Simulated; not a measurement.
## What other settings do to the phonons of CsH (model cell, started as wurtzite)

Wanted: the effect of changed and faulty phonon settings on CsH (model cell, started as wurtzite).

Method: DFT PBEsol, scalar-relativistic, plane waves, PAW.

This is a report of a sequence of runs, with most program output left out.

The structure was built from a prototype and need not be the compound's stable phase.

### 1. The structure

It takes space group P6_3/mmc (No. 194, hexagonal). Conventional cell: a = 5.223 Å, b = 5.223 Å, c = 6.230 Å, α = 90.00°, β = 90.00°, γ = 120.00°. Cs has 5 H at 3.02 to 3.12 Å nearest. Nearest to H lie 5 Cs at 3.02 to 3.12 Å. Farther neighbours are not listed.

### 2. Response at finite wavevector

The cell comes from relaxations at this level that are not shown. The mesh has a single point along some directions, so zone-edge points there are not solved. Linear response on a 2×2×1 q mesh gives force constants as far as a supercell of that size would.

The input, input.yaml:

```yaml
crystal:
  lattice:
    - [5.2227573905, 3.1993e-06, 0.0]
    - [-2.6113814659, 4.5230389783, 0.0]
    - [0.0, 0.0, 6.2302656004]
  atoms:
    - { symbol: Cs, position: [0.3333333333, 0.6666666667, -0.0624688471] }
    - { symbol: Cs, position: [0.6666666667, 0.3333333333, 0.4375311529] }
    - { symbol: H, position: [0.3333333333, 0.6666666667, 0.4374688471] }
    - { symbol: H, position: [0.6666666667, 0.3333333333, 0.9374688471] }
kpoints:
  mp_grid: { grid: [6, 6, 4] }
hamiltonian:
  xc: pbesol
scf:
  occupations: { method: fixed }
output:
  eigenvalues: true
phonons:
  method: dfpt
  dielectric: true
  rigid_motions: translations
  raman: true
  qmesh: [2, 2, 1]
  temperatures: { t_max: 1000, t_step: 50 }
  qpath:
    path:
      - [[0.0, 0.0, 0.0], [0.5, 0.0, 0.0], [0.33333333, 0.33333333, 0.0], [0.0, 0.0, 0.0], [0.0, 0.0, 0.5], [0.5, 0.0, 0.5], [0.33333333, 0.33333333, 0.5], [0.0, 0.0, 0.5]]
      - [[0.5, 0.0, 0.5], [0.5, 0.0, 0.0]]
      - [[0.33333333, 0.33333333, 0.5], [0.33333333, 0.33333333, 0.0]]
    npoints: 10
```

Launch:

```bash
dft run input.yaml --threads 4 --pin off --max-ram 7168MiB --backend cpu --events-out ev --progress --plain --runs-dir out
```

It took 2.4 min on 4 threads of Arm Neoverse V1, shared host; peak memory 1.3 GiB.

This step gave:

```yaml
gap_on_the_k_mesh: 2.875 eV
volume_per_atom: 36.79 Å³
sum_rule_residual_before_enforcement: 8.21e-5 eV/Å²
miss_of_the_charge_sum_rule: 0.001192 e
estimated_error_of_the_dielectric_tensor: 0.006436
estimated_error_of_the_born_charges: 0.01002 e
point_group: 6mm
highest_optical_mode_at_the_zone_centre_no_lo_to_term: 502.6 cm⁻¹
lowest_optical_zone_centre_mode: 35.77 cm⁻¹
mean_high_frequency_dielectric_constant: 2.774
largest_born_charge_third_of_the_trace: 1.018 e
mean_static_dielectric_constant: 6.083
top_of_the_zone_centre_spectrum_with_the_field: 693.4 cm⁻¹
lowest_mode_on_the_q_mesh_acoustic_modes_at_gamma_apart: 15.99 cm⁻¹
highest_frequency_at_a_solved_wavevector_no_lo_to_term_at_gamma: 618.0 cm⁻¹
```

Frequencies (cm⁻¹) solved at each irreducible wavevector; negative means imaginary. Frequencies by wavevector, by row:

```csv
q in reciprocal lattice units,star,mode 1,mode 2,mode 3,mode 4,mode 10,mode 11,mode 12
0 0 0,1,0,0,0,35.8,501,502.6,502.6
0 -0.5 0,3,16,35.8,47.5,48.4,482.6,605.9,618
```

Symmetry leaves 2 wavevectors to solve. The lowest mode among them, the acoustic zeros apart, lies at q = (0, -0.5, 0) and is real, 16.0 cm⁻¹.

### 3. Test: Fermi-Dirac smearing 0.025 eV

The change under test: Fermi-Dirac smearing 0.025 eV. Smearing changes how the states near the Fermi level or the gap screen a displacement. Against the base run the input also has no Raman tensors.

Edit input.yaml of step 2 so:

```diff
@@ -15,3 +15,3 @@
 scf:
-  occupations: { method: fixed }
+  occupations: { method: fermi_dirac, width: 0.025 }
 output:
@@ -22,3 +22,2 @@
   rigid_motions: translations
-  raman: true
   qmesh: [2, 2, 1]
```

Wall time 62 s (4 threads); peak memory 0.88 GiB; 3.7 min of CPU time.

Numbers from this step:

| Quantity | Value |
| --- | --- |
| sum-rule residual before enforcement | 5.94e-5 eV/Å² |
| miss of the charge sum rule | 0.001279 e |
| estimated error of the dielectric tensor | 0.006573 |
| estimated error of the Born charges | 0.01005 e |
| mean static dielectric constant | 6.084 |

Frequencies (cm⁻¹) solved at each irreducible wavevector; negative means imaginary. Frequencies by wavevector, by row:

```csv
q in reciprocal lattice units,star,mode 1,mode 2,mode 3,mode 4,mode 10,mode 11,mode 12
0 0 0,1,0,0,0,35.8,501,502.6,502.6
0 -0.5 0,3,16,35.8,47.5,48.4,482.6,605.9,618
```

Without the LO-TO term. Patterns of degenerate modes are one choice out of their space. Modes at Γ, with each element's share of the kinetic energy:

```csv
mode,frequency (cm⁻¹),symmetry,Cs %,H %
1,0.0,acoustic,99,1
2,0.0,acoustic,99,1
3,0.0,acoustic,99,1
4,35.8,E2,100,0
5,35.8,E2,100,0
6,60.6,B1,100,0
7,410.6,A1,1,99
8,483.4,B1,0,100
9,501.0,not assigned,0,100
10,501.0,not assigned,0,100
11,502.6,not assigned,1,99
12,502.6,not assigned,1,99
```

Displacements in mode 5 (35.8 cm⁻¹), the largest set to 1:
```
Cs1 -1.00 -0.09  0.00
Cs2  1.00  0.09  0.00
H3   0.79  0.07  0.00
H4  -0.79 -0.07  0.00
```

Displacements in mode 12 (502.6 cm⁻¹), the largest set to 1:
```
Cs1 -0.01 -0.01  0.00
Cs2 -0.01 -0.01  0.00
H3   1.00  0.96  0.00
H4   1.00  0.96  0.00
```

With Fermi-Dirac smearing 0.025 eV the modes on the same q mesh, paired by rank, move by less than 0.1 cm⁻¹. The gap is many times the width, so the smearing changes the occupations by next to nothing.

### 4. Test: SCF threshold 1e-07 eV

The change under test: SCF threshold 1e-07 eV. Left out, the threshold of a response run is 1e-10 eV or tighter, since second derivatives need a tighter ground state than energies do; the typed value is looser. Against the base run the input also has no Raman tensors.

Edit input.yaml of step 3 so:

```diff
@@ -15,3 +15,4 @@
 scf:
-  occupations: { method: fermi_dirac, width: 0.025 }
+  occupations: { method: fixed }
+  convergence: { dr2_threshold: 1.0e-07 }
 output:
```

It took 63 s on 4 threads; peak memory 0.88 GiB; 3.9 min of CPU time.

Numbers from this step:

| Property | Result |
| --- | --- |
| sum-rule residual before enforcement | 0.001824 eV/Å² |
| miss of the charge sum rule | 0.001774 e |
| estimated error of the dielectric tensor | 0.006570 |
| estimated error of the Born charges | 0.01994 e |

Frequencies (cm⁻¹) solved at each irreducible wavevector; negative means imaginary. Frequencies by wavevector, by row:

```csv
q in reciprocal lattice units,star,mode 1,mode 2,mode 3,mode 4,mode 10,mode 11,mode 12
0 0 0,1,0,0,0,35.8,501,502.6,502.6
0 -0.5 0,3,16,35.8,47.5,48.4,482.6,605.9,618
```

Without the LO-TO term. Patterns of degenerate modes are one choice out of their space. Modes at Γ, with each element's share of the kinetic energy:

(Unchanged from step 3.)

With SCF threshold 1e-07 eV the modes on the same q mesh, paired by rank, move by less than 0.1 cm⁻¹.

### 5. Test: finite displacements in the unit cell alone

The change under test: finite displacements in the unit cell alone. Against the base run the input also has no Raman tensors and a cap on SCF iterations.

input.yaml, the sections that differ from step 4:

```yaml
scf:
  occupations: { method: fixed }
  max_iter: 50
phonons:
  method: fd
  dielectric: true
  rigid_motions: translations
# crystal, kpoints, hamiltonian, output: as in step 4
```

Run time: 0.01 s. Hardware: 4 threads; peak memory 0.12 GiB.

The input was rejected at the start.

The program's message: “Error: invalid value for `phonons.supercell`: required by the finite-displacement method on a deck with neither qmesh nor qpoints — the diagonal repeat sets the real-space truncation of the force cons …”

The fault put into the input: finite displacements without a supercell.

### 6. Results

```
highest optical mode at the zone centre (no LO-TO term), base                          : 503 cm⁻¹
lowest optical zone-centre mode, base                                                  : 35.8 cm⁻¹
highest optical mode at the zone centre (no LO-TO term), Fermi-Dirac smearing 0.025 eV : 503 cm⁻¹
lowest optical zone-centre mode, Fermi-Dirac smearing 0.025 eV                         : 35.8 cm⁻¹
highest optical mode at the zone centre (no LO-TO term), SCF threshold 1e-07 eV        : 503 cm⁻¹
lowest optical zone-centre mode, SCF threshold 1e-07 eV                                : 35.8 cm⁻¹
```

With Fermi-Dirac smearing 0.025 eV the modes on the same q mesh, paired by rank, move by less than 0.1 cm⁻¹. The gap is many times the width, so the smearing changes the occupations by next to nothing. With SCF threshold 1e-07 eV the modes on the same q mesh, paired by rank, move by less than 0.1 cm⁻¹. With finite displacements in the unit cell alone the run was refused at the start: finite displacements without a supercell. The q mesh is too sparse to interpolate, so only the solved wavevectors are given. The relaxed cell left the space group of the starting entry, even within 0.1 Å, so it may not be the phase that the entry, or a measurement on it, describes. The program warns that the interpolation holds no quadrupole term, so branches close to Γ can be off in this crystal. Spin-orbit coupling is left out, which can matter for the heavy elements here. The starting cell was built on a prototype and not taken from a measurement, so the phase need not exist. These are harmonic frequencies at zero temperature: anharmonic shifts, linewidths and thermal expansion are left out.

[Logs are printed without paths, hosts, clocks, repeated set-up lines and the standing remarks that a program may print on its own settings, such as how far it seeks lower states.]

[Hosts, paths, dates, database ids (printed as entryN), source tags and the programs' standing remarks are cut or masked in the printed files.]
